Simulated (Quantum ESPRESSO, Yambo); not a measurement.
# A GW chain in Yambo: GeH (chair-type functionalised monolayer), part 3 of 3

Wanted: ground state, empty states, screening and self-energy for GeH (chair-type functionalised monolayer).

Quantum ESPRESSO 7.5 and Yambo 5.3.0; PBE and many-body steps on it, plane waves. Known limits of the many-body steps: not at the basis limit; no spin-orbit coupling.

So far. Step 4 (Bands along the symmetry lines): The gap is 1.009 eV, as in the run before at this level. Step 5 (Empty states on the mesh, 6×6×1 mesh, 92 bands): On this mesh the gap is 1.009 eV.

## 7. Screening and self-energy, 6×6×1 mesh, 92 bands, screening to 74.8 eV

Now the one-shot GW correction: screening in the RPA, then the self-energy of the levels asked for.

This step: G0W0 on PBE, plane waves, norm-conserving pseudopotentials.

gw1.in

```
HF_and_locXC
gw0
dyson
ppa
em1d
rim_cut
rim_w
RandQpts= 3000000
RandGvec= 100 RL
CUTGeo= "slab z"
RandGvecW= 9 RL
EXXRLvcs= 116 Ry
VXCRLvcs= 464 Ry
Chimod= "HARTREE"
% BndsRnXp
 1 | 92 |
%
NGsBlkXp= 5.5 Ry
% LongDrXp
 1 | 1 | 0 |
%
% GbndRnge
 1 | 92 |
%
DysSolver= "n"
ExtendOut
PPAPntXp= 27.21138 eV
% QPkrange
 1 | 1 | 22 | 25 |
%
```

Started as:

```
OMP_NUM_THREADS=2 mpirun -n 4 yambo -F gw1.in -J gw1 -C gw1 > gw1.log
```

The program printed:

```text
 Yambo, version 5.3.0

 [02] CORE Variables Setup
 =========================

  [... cell, symmetries and grids as in the set-up ...]

  [02.05] Energies & Occupations
  ==============================

  [X] === General ===
  [X] Electronic Temperature                        :  0.000000  0.000000 [eV K]
  [X] Bosonic    Temperature                        :  0.000000  0.000000 [eV K]
  [X] Finite Temperature mode                       : no
  [X] El. density                                   :  0.18854E+24 [cm-3]
  [X] Fermi Level                                   : -2.091056 [eV]

  [X] === Gaps and Widths ===
  [X] Conduction Band Min                           :  1.009180 [eV]
  [X] Valence Band Max                              :  0.000000 [eV]
  [X] Filled Bands                                  :  23
  [X] Empty Bands                                   :   24   92
  [X] Direct Gap                                    :  1.009180 [eV]
  [X] Direct Gap localized at k                     :  1
  [X] Indirect Gap                                  :  1.009180 [eV]
  [X] Indirect Gap between kpts                     :  1  1
  [X] Last valence band width                       :  3.002854 [eV]
  [X] 1st conduction band width                     :  3.376296 [eV]

 [03] Transferred momenta grid and indexing
 ==========================================

 IBZ Q-points                                      :   7
 BZ  Q-points                                      :   36

 K/Q-points units:
 rlu = crystal or reduced units; cc = cartesian coordinates; iku = interal k-units

 Q [1]          [rlu]:  0.000000  0.000000  0.000000
 Q [2]          [rlu]: -0.10271E-16  0.16667       0.0000
 Q [3]          [rlu]: -0.20543E-16  0.33333       0.0000
 Q [4]          [rlu]:  0.30814E-16 -0.50000       0.0000
 Q [5]          [rlu]:  0.166667  0.166667  0.000000
 Q [6]          [rlu]:  0.166667  0.333333  0.000000
 Q [7]          [rlu]:  0.333333  0.333333  0.000000

 [04] Coloumb potential Random Integration (RIM)
 ===============================================

 Performing RIM of v_slab

  [04.01] RIM initialization
  ==========================

  * Diagonal components only detected *

  8 x (sBL volume)        :  0.033479 [a.u.]
  sBZ random points       :  3000000
  Points outside the sBZ  :  24000829
  RL volume               :  0.150656 [a.u.]
  Integrated volume       :  0.150651 [a.u.]

  [04.02] RIM integrals
  =====================

  Gamma point sphere radius             :  0.036908 [a.u.]
  Points outside the sphere             :  2398884
  [Int_sBZ(q=0) 1/q^2]*(Vol_sBZ)^(-1/3) =:  7.533555
                                 should be <:  7.795600

  Summary of Coulomb integrals for non-metallic bands |Q|[au] RIM/Bare

  Q [1] 0.100000E-4 0.966386 * Q [2] 0.157185 1.019270
  Q [5] 0.272252 1.030623 * Q [3] 0.314369 1.027156
  Q [6] 0.415872 1.018697 * Q [4] 0.471554 1.014887
  Q [7] 0.544504 1.011569
  Non-periodic chartesian directions : none
  Optical renormalization            :  32.12534 [au]
  Polarizability dimension           : length

 [05] Coloumb potential CutOffslab
 =================================

 Cut directionsZ
 Slab Cutoff:Z
 Symmetry test passed : yes

 [06] Dipoles
 ============

  [06.01] Setup: observables and procedures
  =========================================

 [07] Dynamic Dielectric Matrix (PPA)
 ====================================

 [WR./gw1//ndb.pp]---------------------------------------------------------------
  Brillouin Zone Q/K grids (IBZ/BZ)                :    7   36    7   36
  RL vectors                                       :   39853 [WF]
  Coulomb cutoff potential                         : slab z
  Electronic Temperature                           :  0.000000 [K]
  Bosonic    Temperature                           :  0.000000 [K]
  PPA    diel. fun.  energies                      : Perdew, Burke & Ernzerhof(X)+Perdew, Burke & Ernzerhof(C)
  wavefunctions                                    : Perdew, Burke & Ernzerhof(X)+Perdew, Burke & Ernzerhof(C)
  Global Gauge                                     : length
  X matrix size                                    :   379
  X band range                                     :    1   92
  X e/h energy range                               : -1.000000 -1.000000 [eV]
  X Time ordering                                  : R
  X Hxc Kernel                                     : HARTREE
  X Drude frequency                                :  0.000000  0.000000
  X poles                                          :  100.0000 [o/o]
  RL vectors in the sum                            :   39853
  [r,Vnl] included                                 : yes
  Field direction                                  :  0.707107E-5  0.707107E-5   0.00000
  BZ energy Double Grid                            : no
  BZ energy DbGd points                            : 0
  BZ Q point size factor                           : -1.000000
  X Optical Averaged directions                    : none

 [08] Local Exchange-Correlation + Non-Local Fock
 ================================================

 [VXC] Plane waves :  277967
 [EXS] Plane waves :   34749

 QP @ state[ 1 ] K range:  1  1
 QP @ state[ 1 ] b range:  22  25

 [xc] Functional : Perdew, Burke & Ernzerhof(X)+Perdew, Burke & Ernzerhof(C)
 [xc] LIBXC used to calculate xc functional
  PP Number of Atomic Species                      :  2
  NLCC RL compoments                               :  277967
  PP Number of Atomic Species                      :  2
  NLCC RL compoments                               :  277967

 [xc] E_xc :  -46.89983 [Ha]
      E_xc :  -93.79967 [Ry]

  Local XC kind (lXC) : Perdew, Burke & Ernzerhof(X)+Perdew, Burke & Ernzerhof(C)
  Non-Local XC kind (nlXC) : Hartree-Fock

  Corrections @ K [1] :  [eV]
 <22|nlXC|22> = -14.34808 -0.12942E-16 <22|lXC|22> = -13.05263 -0.37763E-15
 <23|nlXC|23> = -14.34812 -0.37563E-18 <23|lXC|23> = -13.05265 -0.18882E-15
 <24|nlXC|24> = -9.604012  0.94429E-18 <24|lXC|24> = -12.89363  0.37763E-15
 <25|nlXC|25> = -2.990922 -0.30396E-18 <25|lXC|25> = -5.998383  0.94408E-16

 [09] Dyson equation: Newton solver
 ==================================

  [09.01] RIM-W interpolation
  ===========================

  [WARNING] RIM-W works only for 2D semiconductors with slab cutoff
  Found compatible q grid: 2D
  q_min[ 1 ]:  0.16667      0.60464E-11   0.0000     [rlu]
   0.166667  0.083333  0.000000 [iku]
  q_min[ 2 ]:  0.39962E-11  0.16667       0.0000     [rlu]
  -0.73130E-12  0.16667       0.0000     [iku]
  G-vectors :   9
  G-vectors loaded:   63
  Number of interpolated frequencies:  2

  Evaluating coefficients q = 0
  Evaluating coefficients q = 0

  [09.02] RIM-W integrals
  =======================

  8 x (sBL volume)        :  0.033479 [a.u.]
  sBZ random points       :  3000000
  Points outside the sBZ  :  24000829
  RL volume               :  0.150656 [a.u.]
  Integrated volume       :  0.150651 [a.u.]

  [09.03] RIM integrals
  =====================

  Comparison between head Wc = W - v averages: < Wc > [au] RIM-W/RIM

   < -Wc [Q = 1] > 0.347690E-1 0.767457E-4 * < -Wc [Q = 2] > 0.003591 0.003417
   < -Wc [Q = 3] > 0.598839E-3 0.582594E-3 * < -Wc [Q = 4] > 0.194841E-3 0.191925E-3
   < -Wc [Q = 5] > 0.897819E-3 0.870865E-3 * < -Wc [Q = 6] > 0.283227E-3 0.279293E-3
   < -Wc [Q = 7] > 0.133574E-3 0.132600E-3

  Comparison between head Wc = W - v averages: < Wc > [au] RIM-W/RIM

   < -Wc [G = 1,G`=0] > 0.347690E-1 0.767457E-4 * < -Wc [G = 2,G`=0] >-0.001725 0.000000
   < -Wc [G = 3,G`=0] >-0.001725 0.000000 * < -Wc [G = 4,G`=0] > 0.118064E-3  0.00000
   < -Wc [G = 5,G`=0] > 0.118051E-3  0.00000 * < -Wc [G = 6,G`=0] >-0.301881E-4  0.00000
   < -Wc [G = 7,G`=0] >-0.301746E-4  0.00000 * < -Wc [G = 8,G`=0] > 0.261163E-6  0.00000
   < -Wc [G = 9,G`=0] > 0.259950E-6  0.00000

 [10] G0W0 (W PPA)
 =================

 [  GW  ] Bands range     :    1   92
 [GW/PPA] G damping       :  0.100000 [eV]

 QP @ state[ 1 ] K range:  1  1
 QP @ state[ 1 ] b range:  22  25

  Sc/G bands                                       :    1   92
  Sc/G damping                                     :  0.100000 ev
  Sc bands terminator                              : no
  Sx RL components                                 :   34749

  QP @ state[ 1 ] K range                          :  1  1
  QP @ state[ 1 ] b range                          :  22  25
  GF energies kind                                 : Perdew, Burke & Ernzerhof(X)+Perdew, Burke & Ernzerhof(C)
  GF WF`s kind                                     : Perdew, Burke & Ernzerhof(X)+Perdew, Burke & Ernzerhof(C)
  Xs energies kind                                 : Perdew, Burke & Ernzerhof(X)+Perdew, Burke & Ernzerhof(C)
  Xs WF`s kind                                     : Perdew, Burke & Ernzerhof(X)+Perdew, Burke & Ernzerhof(C)

 [14] Game Over & Game summary
```

This step gave:

```yaml
g0w0_gap_on_the_points_computed: 2.126 eV
starting_gap_on_the_mesh: 1.009 eV
k_of_the_valence_top: 0, 0, 0
k_of_the_conduction_bottom: 0, 0, 0
least_direct_g0w0_gap_on_the_computed_points: 2.126 eV
z_at_the_valence_top: 0.7168
z_at_the_conduction_bottom: 0.7167
```

The gap on the mesh goes from 1.01 eV to 2.13 eV, a correction of +1.12 eV.

Limits: finite bands, cutoff and mesh; no spin-orbit coupling. v1 is the top filled band, c1 the lowest empty one. Levels before and after the correction, in eV, zero at the valence-band top of each column:

```tsv
	conduction bottom	valence top
Kohn-Sham	1.01	0.00
G0W0	2.13	0.00
```

```tsv
	level	energy (eV)
Kohn-Sham	Γ v2-v1	0.000
Kohn-Sham	Γ c1	1.009
Kohn-Sham	Γ c2	3.865
G0W0	Γ v2-v1	0.000
G0W0	Γ c1	2.126
G0W0	Γ c2	4.684
```

## 8. Where the time went

Times are wall times on the hardware named with each run, good to a factor of about two.

```tsv
step	time	memory (GiB)
relaxation	2.3 min	1.6
ground state	54 s	2.1
bands along the symmetry lines	21 s	1.8
empty states on the mesh	50 s	1.7
```

## 9. Outcome

* PBE gap: 1.01 eV, direct
* G0W0 gap on the mesh: 2.13 eV
* GW settings: 6×6×1 mesh, 92 bands, screening to 74.8 eV, Godby-Needs plasmon pole
* known limits: not at the basis limit; no spin-orbit coupling

What this shows: G0W0 moves the gap on the mesh from 1.01 eV to 2.13 eV (+1.12 eV), with Z of 0.72 and 0.72 at the edges. Only 1 of the mesh's irreducible points was corrected, so a valley elsewhere could overtake. The dearest step here is «screening and self-energy». Bands and cutoff are finite, so the gap is not at the basis limit. The miss can reach some tenths of an eV and take either sign; the mesh is an error of its own. In the G0W0 run levels were corrected at 1 k point alone, so a gap called «on the mesh» is the least over those, and an edge elsewhere would be missed. The many-body steps are scalar-relativistic: spin-orbit coupling is not in them.

[Paths, hosts, dates, memory and timing lines, banners, echoed tables and standing remarks are left out of the program output.]

[Logs are printed without paths, hosts, clocks, repeated set-up lines and the standing remarks that a program may print on its own settings, such as how far it seeks lower states.]

[Runs of the session that timed out or met a known fault of the program may be left out.]

[Hosts, paths, dates, database ids (printed as entryN), source tags and the programs' standing remarks are cut or masked in the printed files.]
